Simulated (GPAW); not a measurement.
Records of electronic-structure calculations. Some values are withheld and marked by numbers in brackets.

W2CCl2 MXene monolayer in an electric field. The cell holds 5 atoms: 2 Cl, 2 W and 1 C. Its edges and angles: a = 3.379 Å, b = 3.379 Å, c = 21.452 Å, α = 90.0°, β = 90.0°, γ = 120.0°. Vacuum lies along c. The calculation used GPAW, PAW setups; slab in vacuum (and 2 further levels or steps) in GPAW 26.7.0, with mode pw, cutoff 500 eV, PBE, k mesh (12, 12), fermi-dirac smearing, smearing width 0.05 eV, nbands 160, dipole on, probe 5.8 Å, vac 8 Å in one of its runs. The work function, upper and lower face is 4.029 and 4.036 eV. The dipole along the normal is 4.9e-4 e Å, the induced dipole per field is [1] and the out-of-plane polarisability per area, α/(ε0 A) is 6.95 Å. It took 10 runs, 88 min in all on 1 thread of Arm Neoverse V1, shared host (the runs of this entry). The layer's cell and atoms come from the relaxation; spin-orbit coupling and temperature are left out.

Q: Give the missing entries.

[1] induced dipole per field (W2CCl2 MXene monolayer): 0.380 e Å per V/Å. The field induces 0.380 e Å per V/Å, a polarisable thickness α/(ε0 A) of 6.95 Å beside 5.45 Å between the outermost nuclei. A perfect conductor would give the distance between its two image planes; a dielectric of thickness t gives t(1 - 1/ε).

[Hosts, paths, dates, database ids (printed as entryN), source tags and the programs' standing remarks are cut or masked in the printed files.]
